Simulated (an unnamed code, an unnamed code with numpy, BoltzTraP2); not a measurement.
# Carriers in CsCuI2 (invented, alpha-NaFeO2 type), part 3 of 3

Aim: where do the bands of CsCuI2 (invented, alpha-NaFeO2 type) have their extrema, how heavy are electrons and holes, and what Seebeck coefficient follows?

unnamed code; DFT PBEsol, scalar-relativistic, plane waves, PAW.

So far, gap on the ground-state mesh (eV): step 2 (a first look on a coarse mesh) 1.21; step 3 (relaxing cell and atoms) 1.30; step 4 (relaxing cell and atoms, k-mesh 9×9×9, smearing width 0.02 eV) 1.34. The relaxed cell has a = 4.352, c = 24.818 Å (conventional setting).

## (7) Curvature at the band edges

Central differences along 13 directions give the curvature at each extremum. Two step lengths are used, which the caption names.

The input, input.yaml:

```yaml
crystal:
  lattice:
    - [2.1760694244, 1.2563542679, 8.2726368587]
    - [-2.1760694244, 1.2563542679, 8.2726368587]
    - [0.0, -2.5127085359, 8.2726368587]
  atoms:
    - { symbol: Cs, position: [1.0, 0.0, 0.0] }
    - { symbol: Cu, position: [0.5, 0.5, 0.5] }
    - { symbol: I, position: [0.2246214725, 0.2246214725, 0.2246214725] }
    - { symbol: I, position: [0.7753785275, 0.7753785275, 0.7753785275] }
kpoints:
  mp_grid: { grid: [9, 9, 9] }
hamiltonian:
  xc: pbesol
scf:
  occupations: { method: gaussian, width: 0.01 }
  n_extra_bands: 10
output:
  eigenvalues: true
  eigenstates:
    kpoints:
      - [0.0, 0.0, 0.0]
      - [0.002770658, -0.002770658, 0.0]
      - [0.00159964, 0.00159964, -0.00319928]
      - [0.010533048, 0.010533048, 0.010533048]
      - [0.003090267, -0.000828035, -0.002262232]
      - [0.000828035, -0.003090267, 0.002262232]
      - [0.009407141, 0.005488839, 0.00744799]
      - [-0.005488839, -0.009407141, -0.00744799]
      [... 204 more points cut here ...]
checkpoint:
  read: start.run
  write: ck
  compress: false
  write_wavefunctions: false
  write_every: 100000
```

Command:

```console
dft run input.yaml --threads 2 --pin off --max-ram 5120MiB --backend cpu --events-out ev --progress --plain --runs-dir out
```

Numbers of over 12 decimals in the logs are rounded to 6 here.

Log:

```text
[...]
Crystal: 4 atoms, lattice volume = 135.700 Å³
Basis set: ecut = 420 eV, 2673 PW (Γ), FFT grids on a1−a3, a2−a3, a3
Bands: 41, of which v1, the nominal top of the filled ones, is band 31 counted from 1 (30 counted from 0)
Symmetry: 12 space group operations
[...]
k-points: 85 of 729
[...]
SCF iter   3: F=-27041.509209 eV  HF=-27041.509209 eV  |F-HF|=1.64e-9  |Δ(HF+E_count)|=   1.40e-9  Δρ=1.39e-6  dr2=2.48e-9  ethr=9.67e-12  ⟨swp⟩=1.0  Hψ=7729  notcnv=0
SCF 1 converged in 3 iterations: F = -27041.509209 eV  dr2 = 2.48e-9
[...]
SCF converged after 3 iterations
Free energy (F): -27041.509209 eV
[...]
Internal energy: -27041.509209 eV  (E = F + TS)
E sigma→0 (E₀):  -27041.509209 eV
Fermi energy:    8.197585 eV
[...]
--- Band table (eV; the first three rows and the last of 85) ---
  k-point 0: bands = [... 27 lower, 6.3978, 6.5430, 7.4566, 7.4566, 8.8666, 10.4148, 10.8518, 11.9082, ... 6 higher]
  k-point 1: bands = [... 27 lower, 6.5003, 6.6202, 7.3139, 7.4449, 9.3011, 10.6617, 11.1011, 11.7847, ... 6 higher]
  k-point 2: bands = [... 27 lower, 6.5553, 6.6453, 7.0878, 7.4452, 9.9362, 10.5850, 10.9548, 12.1094, ... 6 higher]
  k-point 84: bands = [... 27 lower, 6.4924, 6.6610, 7.2979, 7.4694, 9.9034, 10.2135, 11.2059, 11.6134, ... 6 higher]
```

It took 17 s on 2 threads of Intel Xeon 6975P-C (Granite Rapids), shared host; peak memory 0.85 GiB.

This step gave:

```
gap                             : 1.336 eV
least direct gap at the extrema : 1.41 eV
```

Principal masses from central differences at 0.008 and 0.03 1/Å; none where several bands meet, where no mass tensor could be fitted or where the gap at the point is too small for a parabola. Band extrema:

```tsv
band	point	k1	k2	k3	valleys in the zone	degeneracy	E - E_VBM (eV)	direct gap there (eV)	m1 (m_e)	m2 (m_e)	m3 (m_e)	DOS mass of one valley (m_e)	conductivity mass (m_e)	non-parabolicity (1/eV)
conduction	Γ	0	0	0	1	1	1.336	1.41	0.25	0.25	0.251	0.25	0.25	-
conduction	F	0	-0.5	-0.5	3	1	1.8	1.943	0.343	0.378	0.68	0.445	0.427	-
valence	T	-0.5	-0.5	-0.5	1	2	0	2.174	-	-	-	-	-	-
valence	L	0	0	-0.5	3	1	-0.0276	2.341	0.461	1.74	10.4	2.03	1.06	-
```

Cartesian directions of the cell. Directional masses, by row:

```tsv
band	point	branch from the edge	offset from the edge (eV)	m along 100 (m_e)	m along 010 (m_e)	m along 001 (m_e)	m along 110 (m_e)	m along 101 (m_e)	m along 011 (m_e)	m along 111 (m_e)
conduction	Γ	1	0	0.25	0.25	0.251	0.25	0.25	0.25	0.25
conduction	F	1	0	0.534	0.419	0.361	0.594	0.514	0.423	0.605
valence	T	1	0	1.93	1.93	3.13	1.93	2.86	1.47	3.87
valence	T	2	0	0.422	0.422	3.13	0.422	0.71	0.926	0.531
valence	L	1	0	0.459	6.96	1.88	0.866	0.746	2.07	0.964
```

Band alignment, in eV, zero at the valence-band maximum:

```tsv
	energy (eV)
conduction Γ	1.34
conduction F	1.80
valence T	0.00
valence T	0.00
valence L	-0.03
```

The refined gap is 1.336 eV, within a few meV of the value on the ground-state mesh. Spin–orbit coupling is left out, and with these heavy atoms it can move the edges and change the masses.

## (8) Boltzmann transport at constant relaxation time

The bands are interpolated by star functions and summed on a fine mesh. With rigid bands and one relaxation time τ, the Seebeck coefficient is free of τ and the conductivities scale with it.

This step: DFT PBEsol, scalar-relativistic, plane waves, PAW (unnamed code with numpy post-processing).

Numbers from this step:

```
hole density-of-states mass at 300 K     : 5.44 m_e, all valleys
electron density-of-states mass at 300 K : 0.258 m_e, all valleys; rough where light
gap used                                 : 1.336 eV
```

Rigid bands, constant relaxation time; rows that the mesh does not resolve are left out; y agrees with x. Transport, by row, the first 40 of 48 rows:

```tsv
T (K)	doping (cm^-3, + holes)	mu - E_VBM (eV)	S x (uV/K)	S z (uV/K)	sigma/tau x (1/(Ω m s))	sigma/tau z (1/(Ω m s))	kappa_e/tau x (W/(m K s))	kappa_e/tau z (W/(m K s))	S² sigma/tau x (W/(m K² s))	S² sigma/tau z (W/(m K² s))	R_H, B along z (cm³/C)	Lorenz number (1e-8 V²/K²)	conductivity mass (m_e)	minority/majority carriers	mean S with tau ~ 1/DOS (uV/K)
300	-1.00e21	2.006	-30.9	-27.4	5.49e19	5.02e19	3.99e14	3.56e14	5.25e10	3.78e10	-0.00615	2.4	0.528	6.30e-35	-4.8
300	-3.00e20	1.81	-35.3	-36.9	2.08e19	1.87e19	1.64e14	1.50e14	2.59e10	2.55e10	-0.0208	2.64	0.42	4.10e-31	33.1
300	-1.00e20	1.605	-39.1	-37	8.62e18	8.09e18	6.14e13	5.73e13	1.32e10	1.11e10	-0.0626	2.37	0.334	3.40e-27	-15.9
300	-3.00e19	1.462	-79.4	-77.9	2.93e18	2.84e18	1.95e13	1.88e13	1.85e10	1.72e10	-0.209	2.21	0.292	2.90e-24	-47.5
300	-1.00e19	1.39	-141	-139.8	1.03e18	1.01e18	6.26e12	6.08e12	2.05e10	1.97e10	-0.625	2.02	0.276	1.40e-22	-100.8
300	-3.00e18	1.341	-229.7	-228.8	3.15e17	3.10e17	1.81e12	1.76e12	1.66e10	1.62e10	-2.08	1.9	0.269	3.10e-21	-183.3
300	-1.00e18	1.308	-319.5	-318.7	1.06e17	1.04e17	5.92e11	5.76e11	1.08e10	1.06e10	-6.25	1.86	0.268	3.40e-20	-270.6
300	-1.00e17	1.246	-515.7	-514.9	1.06e16	1.04e16	5.87e10	5.71e10	2.82e9	2.77e9	-62.5	1.84	0.267	3.70e-18	-465.5
300	1.00e17	0.2085	934.5	912.1	2.08e15	5.56e14	9.79e9	2.07e9	1.81e9	4.63e8	45.7	1.53	1.79	3.80e-18	842.6
300	1.00e18	0.149	736.1	713.7	2.08e16	5.56e15	9.79e10	2.07e10	1.13e10	2.83e9	4.57	1.53	1.79	3.80e-20	644.2
300	3.00e18	0.1205	641.5	619.1	6.23e16	1.67e16	2.93e11	6.19e10	2.56e10	6.39e9	1.52	1.53	1.8	4.20e-21	549.7
300	1.00e19	0.0893	538	515.5	2.08e17	5.55e16	9.77e11	2.06e11	6.00e10	1.48e10	0.455	1.53	1.8	3.70e-22	446.4
300	3.00e19	0.0605	443.9	421.3	6.21e17	1.66e17	2.92e12	6.14e11	1.22e11	2.94e10	0.151	1.53	1.8	4.10e-23	353.1
300	1.00e20	0.0282	342.2	319.1	2.05e18	5.44e17	9.56e12	2.01e12	2.40e11	5.54e10	0.0445	1.52	1.82	3.50e-24	253.9
300	3.00e20	-0.0034	252.4	227.9	6.00e18	1.56e18	2.76e13	5.73e12	3.82e11	8.10e10	0.0142	1.5	1.87	3.50e-25	170.8
300	1.00e21	-0.0441	159.6	130.9	1.84e19	4.48e18	8.33e13	1.72e13	4.70e11	7.68e10	0.00382	1.48	2.04	2.20e-26	96.2
600	-1.00e21	1.994	-61.5	-51.4	5.39e19	4.79e19	8.01e14	6.33e14	2.04e11	1.27e11	-0.00619	2.39	0.543	2.40e-17	1.6
600	-3.00e20	1.786	-70.4	-70.4	2.05e19	1.85e19	3.41e14	3.06e14	1.02e11	9.19e10	-0.021	2.77	0.426	4.40e-15	22.5
600	-1.00e20	1.592	-81.1	-77.7	8.38e18	7.81e18	1.21e14	1.12e14	5.51e10	4.72e10	-0.063	2.39	0.344	5.50e-13	-32.1
600	-3.00e19	1.442	-142.6	-139.6	2.81e18	2.70e18	3.50e13	3.29e13	5.71e10	5.26e10	-0.21	2.06	0.305	3.40e-11	-93.9
600	-1.00e19	1.354	-221.4	-218.8	9.74e17	9.43e17	1.14e13	1.07e13	4.78e10	4.52e10	-0.628	1.93	0.292	5.60e-10	-169.4
600	-3.00e18	1.28	-319	-316.5	2.97e17	2.88e17	3.35e12	3.18e12	3.02e10	2.89e10	-2.09	1.87	0.288	7.80e-9	-265
600	-1.00e18	1.22	-411.8	-409.4	9.93e16	9.66e16	1.11e12	1.05e12	1.68e10	1.62e10	-6.28	1.85	0.286	7.50e-8	-357.1
600	-1.00e17	1.099	-609.4	-607	9.95e15	9.68e15	1.11e11	1.05e11	3.70e9	3.57e9	-62.8	1.84	0.286	7.70e-6	-554.3
600	1.00e17	0.4902	1007	1004	1.43e15	3.32e14	8.60e9	3.38e9	1.45e9	3.35e8	42.8	1.07	2.65	7.70e-6	929.9
600	1.00e18	0.3712	808.8	806.4	1.43e16	3.32e15	8.29e10	3.07e10	9.36e9	2.16e9	4.28	1.02	2.65	7.70e-8	755.8
600	3.00e18	0.3143	714.1	711.7	4.29e16	9.96e15	2.48e11	9.21e10	2.19e10	5.05e9	1.43	1.02	2.65	8.60e-9	661.4
600	1.00e19	0.252	610.4	608	1.43e17	3.32e16	8.28e11	3.07e11	5.33e10	1.23e10	0.428	1.02	2.65	7.70e-10	557.7
600	3.00e19	0.195	515.8	513.5	4.28e17	9.93e16	2.48e12	9.21e11	1.14e11	2.62e10	0.142	1.03	2.65	8.50e-11	463.4
600	1.00e20	0.1321	412.2	410.4	1.42e18	3.28e17	8.23e12	3.07e12	2.41e11	5.53e10	0.0425	1.03	2.67	7.60e-12	360.6
600	3.00e20	0.0734	318.1	317.5	4.19e18	9.60e17	2.44e13	9.21e12	4.24e11	9.68e10	0.014	1.04	2.72	8.10e-13	268.7
600	1.00e21	0.0047	215.8	219.9	1.32e19	2.95e18	7.85e13	3.07e13	6.15e11	1.43e11	0.00406	1.07	2.88	6.50e-14	173.4
900	-1.00e21	1.97	-91.6	-71.2	5.23e19	4.44e19	1.20e15	8.17e14	4.38e11	2.25e11	-0.00625	2.41	0.567	2.50e-11	13.5
900	-3.00e20	1.751	-107.4	-101.5	1.98e19	1.78e19	5.12e14	4.22e14	2.28e11	1.84e11	-0.0213	2.8	0.442	1.40e-9	7
900	-1.00e20	1.564	-129.6	-124.6	7.94e18	7.36e18	1.88e14	1.67e14	1.33e11	1.14e11	-0.0639	2.59	0.364	4.70e-8	-51.8
900	-3.00e19	1.405	-197.9	-193.4	2.64e18	2.50e18	5.42e13	4.92e13	1.03e11	9.34e10	-0.212	2.25	0.326	1.20e-6	-130.6
900	-1.00e19	1.297	-281.2	-276.9	9.09e17	8.68e17	1.76e13	1.61e13	7.18e10	6.65e10	-0.635	2.13	0.315	1.50e-5	-214.9
900	-3.00e18	1.195	-380.7	-376.5	2.76e17	2.64e17	5.26e12	4.80e12	4.00e10	3.75e10	-2.12	2.08	0.311	1.80e-4	-314.5
900	-1.00e18	1.107	-473.7	-469.8	9.25e16	8.86e16	1.80e12	1.61e12	2.08e10	1.96e10	-6.34	2.11	0.309	0.0017	-407.8
900	-1.00e17	0.9383	-632.8	-648.9	1.08e16	1.02e16	6.86e11	3.06e11	4.32e9	4.31e9	-53.6	5.86	-	0.13	-593.7
```

Mean of the diagonal. Seebeck coefficient against p-type doping:

```tsv
p-type doping (cm^-3)	300 K (μV/K)	600 K (μV/K)	900 K (μV/K)
1.0e17	927	1006	-138
1.0e18	729	808	793
3.0e18	634	713	745
1.0e19	530	610	646
3.0e19	436	515	552
1.0e20	334	412	449
3.0e20	244	318	354
1.0e21	150	217	252
```

The density of states has structure finer than the step of the table below, so its rows give means over 0.1 eV, whole bins alone (the curve runs from -1.5 to 2.82 eV). Peaks (eV: height): -1.08: 38.3, -1.04: 36.2, -0.36: 18.0, -0.14: 12.4, 2.68: 7.94.

The density of states by energy, zero at the valence-band maximum; means over each step:

```tsv
energy (eV)	density of states (states/eV/cell)
-1.4	0.201
-1.3	0.00145
-1.2	0.0388
-1.1	21.7
-1.0	24.7
-0.9	13.2
-0.8	0.304
-0.7	0
-0.6	0
-0.5	0.841
-0.4	10.1
-0.3	11.5
-0.2	8.92
-0.1	7.84
0.0	0.823
0.1	0
0.2	0
0.3	0
0.4	0
0.5	0
0.6	0
0.7	0
0.8	0
0.9	0
1.0	0
1.1	0
1.2	0
1.3	0.00175
1.4	0.0308
1.5	0.0575
1.6	0.0833
1.7	0.113
1.8	0.212
1.9	0.474
2.0	0.697
2.1	0.967
2.2	1.45
2.3	2.55
2.4	3.64
2.5	4.36
2.6	5.72
2.7	5.62
```

Settings: bands on 18×18×18 points, 3231 star functions (5 a point), sums on 120×120×120; no shift of the gap.

The thermal density-of-states mass of electrons, 0.26 mₑ, agrees with 0.25 mₑ from the curvature and the valley count.

## (9) The same bands in BoltzTraP2

A public code on the same bands checks the own sums.

This step: DFT PBEsol, scalar-relativistic, plane waves, PAW; rigid bands, constant relaxation time (BoltzTraP2 26.3.1).

Command:

```console
btp2 -vv -n 2 interpolate -m 8 -e -0.1 -E 0.1 boltztrap.boltztrap
btp2 -vv -n 2 integrate interpolation.bt2 300:1000:300
```

Log:

```text
[... loader messages cut ...]
INFO    │ successfully loaded a VASP calculation
INFO    │ Fermi energy: 0.301294
INFO    │ Number of independent second-order linear response tensors: 2
INFO    │ Nvalence (before BANDANA) = 62.0
INFO    │ BANDANA output
INFO    │ 23 0.171021 0.222706 True
INFO    │ 24 0.180540 0.222706 True
INFO    │ 25 0.186472 0.226754 True
INFO    │ 26 0.234993 0.237938 True
INFO    │ 27 0.235115 0.242802 True
INFO    │ 28 0.238244 0.245698 True
INFO    │ 29 0.257820 0.276746 True
INFO    │ 30 0.262916 0.276746 True
INFO    │ 31 0.325841 0.381637 True
INFO    │ 32 0.358087 0.421152 True
INFO    │ 33 0.398597 0.441549 True
INFO    │ Nvalence (after BANDANA chops off low and high lying bands) = 16.0
INFO    │ there are 580 irreducible k points in the input
INFO    │ 4640 irreducible k points have been requested
INFO    │ 12 unique rotations
INFO    │ 55680 total k points in the sphere
INFO    │ 4845 irreducible k points have been generated
INFO    │ the interpolation took 1.22 s
INFO    │ about to save the results to <dir>
INFO    │ saving the results took 0.245 s
INFO    │ successfully loaded a BT2 calculation
INFO    │ Fermi energy: 0.301294
INFO    │ sucessfully loaded interpolation.bt2
INFO    │ rebuilding the bands took 2.55 s
INFO    │ computing the DOS took 1.84 s
INFO    │ smoothing the DOS took 0.000488 s
INFO    │ Temperatures: [300. 600. 900.]
INFO    │ Fermi level from DFT: 0.301294
INFO    │ Refined Fermi level: 0.301346
INFO    │ Intrinsic chemical potential for each T: [0.30134614 0.30134614 0.30134614]
INFO    │ Chemical potentials: [0.19722659 0.19770094 0.19817529 0.19864964 0.19912399 0.19959834
INFO    │  ...
INFO    │ computing the FD moments took 0.0877 s
INFO    │ trace output file: interpolation.trace
INFO    │ conductivity/seebeck output file: interpolation.condtens
INFO    │ Hall coefficient output file: interpolation.halltens
INFO    │ JSON output file: interpolation.btj
```

Wall time 8.7 s (2 threads); peak memory 2.7 GiB; 13 s of CPU time.

Resolved: 1.6 or more steps of the interpolation mesh to the thermal or Fermi wavevector, and some 400 points in the thermal shell; interpolated between the rows of .condtens and .halltens to the stated doping; y agrees with x. Transport, by row:

```tsv
T (K)	doping (cm^-3, + holes)	mu - E_VBM (eV)	S x (uV/K)	S z (uV/K)	sigma/tau x (1/(Ω m s))	sigma/tau z (1/(Ω m s))	kappa_e/tau x (W/(m K s))	kappa_e/tau z (W/(m K s))	R_H xyz, B along z (cm³/C)	resolved by the mesh
300	-1.00e21	2.006	-31.4	-27.7	5.49e19	5.03e19	3.99e14	3.55e14	-0.00615	yes
300	-3.00e20	1.811	-36.7	-36.7	2.09e19	1.88e19	1.64e14	1.50e14	-0.0208	yes
300	-1.00e20	1.605	-37.6	-36.3	8.61e18	8.07e18	6.14e13	5.71e13	-0.0627	yes
300	-3.00e19	1.462	-80.1	-79.4	2.91e18	2.81e18	1.95e13	1.86e13	-0.21	yes
300	-1.00e19	1.389	-137.9	-138.5	1.03e18	9.90e17	6.33e12	6.05e12	-0.626	yes
300	-1.00e18	1.307	-316.9	-320.7	1.08e17	1.02e17	5.91e11	5.49e11	-6.14	yes
300	1.00e18	0.1491	735	712.2	2.08e16	5.59e15	9.85e10	2.08e10	4.54	yes
300	1.00e19	0.0894	536.9	514.1	2.08e17	5.57e16	9.85e11	2.09e11	0.453	yes
300	3.00e19	0.0607	442.9	420	6.22e17	1.66e17	2.94e12	6.23e11	0.15	yes
300	1.00e20	0.0283	341.3	317.9	2.05e18	5.45e17	9.63e12	2.03e12	0.0442	yes
300	3.00e20	-0.0033	251.7	227	6.00e18	1.56e18	2.77e13	5.79e12	0.014	yes
300	1.00e21	-0.0441	159.2	130.6	1.84e19	4.46e18	8.35e13	1.73e13	0.00379	yes
600	-1.00e21	1.994	-61.5	-51.5	5.39e19	4.79e19	8.02e14	6.32e14	-0.00619	yes
600	-3.00e20	1.786	-70.5	-70.2	2.05e19	1.86e19	3.40e14	3.06e14	-0.021	yes
600	-1.00e20	1.593	-80.9	-77.7	8.37e18	7.80e18	1.21e14	1.12e14	-0.063	yes
600	-3.00e19	1.442	-142.7	-140.4	2.80e18	2.68e18	3.51e13	3.27e13	-0.21	yes
600	-1.00e19	1.354	-220.5	-219.3	9.72e17	9.33e17	1.15e13	1.07e13	-0.629	yes
600	-1.00e18	1.219	-410.2	-409.9	9.96e16	9.53e16	1.12e12	1.04e12	-6.27	yes
600	1.00e18	0.3712	808.5	806	1.43e16	3.32e15	8.32e10	3.08e10	4.27	yes
600	1.00e19	0.2521	610.1	607.7	1.43e17	3.32e16	8.32e11	3.08e11	0.426	yes
600	3.00e19	0.1951	515.5	513.2	4.28e17	9.94e16	2.49e12	9.25e11	0.142	yes
600	1.00e20	0.1322	411.9	410.1	1.42e18	3.28e17	8.27e12	3.08e12	0.0424	yes
600	3.00e20	0.0735	317.8	317.2	4.19e18	9.61e17	2.45e13	9.24e12	0.014	yes
600	1.00e21	0.0047	215.6	219.8	1.32e19	2.95e18	7.88e13	3.07e13	0.00405	yes
900	-1.00e21	1.97	-91.6	-71.2	5.23e19	4.44e19	1.21e15	8.17e14	-0.00625	yes
900	-3.00e20	1.751	-107.5	-101.5	1.98e19	1.78e19	5.11e14	4.21e14	-0.0213	yes
900	-1.00e20	1.564	-129.6	-124.9	7.94e18	7.35e18	1.88e14	1.67e14	-0.0639	yes
900	-3.00e19	1.405	-197.8	-193.9	2.63e18	2.49e18	5.43e13	4.90e13	-0.212	yes
900	-1.00e19	1.297	-280.7	-277.4	9.08e17	8.62e17	1.77e13	1.60e13	-0.636	yes
900	-1.00e18	1.107	-472.9	-470.3	9.26e16	8.79e16	1.81e12	1.60e12	-6.34	yes
900	1.00e18	0.6119	810.5	757.3	1.08e16	2.75e15	5.50e11	4.81e11	3.55	yes
900	1.00e19	0.4334	639.2	660.9	1.06e17	2.60e16	6.90e11	3.33e11	0.448	yes
900	3.00e19	0.3481	544.8	567.3	3.18e17	7.77e16	1.94e12	8.73e11	0.15	yes
900	1.00e20	0.2541	441	464	1.05e18	2.58e17	6.40e12	2.86e12	0.0448	yes
900	3.00e20	0.1673	346.3	370.3	3.12e18	7.64e17	1.91e13	8.49e12	0.0149	yes
900	1.00e21	0.0682	242.3	269.9	9.96e18	2.45e18	6.19e13	2.75e13	0.00439	yes
```

Where its mesh resolves the carriers it lies within 3 µV/K of the own sums, in the mean over directions.

## (10) Transport again, with the gap or the interpolation changed

Another number of star functions tests whether the interpolation has settled.

This step: DFT PBEsol, scalar-relativistic, plane waves, PAW (unnamed code with numpy post-processing).

Mean of the diagonal. The Seebeck coefficient by n-type doping:

```tsv
n-type doping (cm^-3)	300 K (μV/K)	600 K (μV/K)	900 K (μV/K)
1.0e17	-515	-609	-638
1.0e18	-319	-411	-472
3.0e18	-230	-318	-379
1.0e19	-141	-221	-280
3.0e19	-79	-142	-196
1.0e20	-38.5	-79.8	-128
3.0e20	-36.2	-70.4	-105
1.0e21	-29.8	-58.1	-84.8
```

Mean of the diagonal. Table of Seebeck coefficient by p-type doping:

```tsv
p-type doping (cm^-3)	300 K (μV/K)	600 K (μV/K)	900 K (μV/K)
1.0e17	927	1006	-137
1.0e18	728	808	793
3.0e18	634	713	745
1.0e19	530	610	647
3.0e19	436	515	552
1.0e20	334	412	449
3.0e20	244	318	354
1.0e21	150	217	252
```

Settings: bands on 18×18×18 points, 674 star functions (1 a point), sums on 72×72×72; no shift of the gap.

For p-type 1e18 cm⁻³ at 900 K the Seebeck coefficient goes from 793 to 793 µV/K.

## (11) What came out

```json
{
  "gap": "1.336 eV, indirect",
  "valence-band maximum": "T",
  "conduction-band minimum": "Γ",
  "electron masses (mₑ)": "0.25, 0.25, 0.251",
  "hole masses along [100], from the top branch down (mₑ)": "1.93, 0.422",
  "hole masses along [001], from the top branch down (mₑ)": "3.13, 3.13",
  "Seebeck coefficient at 300 K, n-type 1e19 cm⁻³ (x, y, z)": "-141, -141, -140 µV/K",
  "Seebeck coefficient at 300 K, p-type 1e19 cm⁻³ (x, y, z)": "538, 538, 516 µV/K"
}
```

What this shows: CsCuI2 (invented, alpha-NaFeO2 type) has an indirect gap of 1.34 eV at this level, from T to Γ, with conductivity masses of 0.25 mₑ (from the curvature) for electrons and 1.8 mₑ (thermal average) for holes. The conduction valley is nearly isotropic. The valence top is 2-fold degenerate, so holes have several branches whose masses depend on direction. At 1e20 cm⁻³ and 300 K the power factor over τ is larger for holes, by a factor of 14; equal relaxation times are assumed, which favours heavy bands. At low doping and high temperature, carriers excited across this gap cut the Seebeck coefficient and raise the Lorenz number. BoltzTraP2 and the finer own interpolation differ by 0 µV/K in the median over 36 shared points, 2 at most. Between 1e17 and 1e18 cm⁻³ the Seebeck coefficient of holes falls by 198 µV/K, the (k/e) ln 10 = 198 µV/K a decade of a non-degenerate gas. At 300 K and 1e18 cm⁻³ the holes give a Lorenz number of 1.53e-8 V²/K², against 1.86e-8 for one parabolic band: bands that are flat along one direction or narrow against kT pull it down (1.49e-8 in two dimensions). Semilocal functionals usually give gaps that are too small, and light masses that are too light along with them. Spin–orbit coupling is left out, which can shift and split bands of the heavier elements. The structure was built on a prototype and is not known to exist; its stability against other structures was not tested. A zone-centre mode is imaginary: this structure is unstable and would distort. An elastic constant combination is negative: this structure is mechanically unstable.

[Launcher and loader lines and one remark on files are left out of these logs.]

[Logs are printed without paths, hosts, clocks, repeated set-up lines and the standing remarks that a program may print on its own settings, such as how far it seeks lower states.]

[Hosts, paths, dates, database ids (printed as entryN), source tags and the programs' standing remarks are cut or masked in the printed files.]
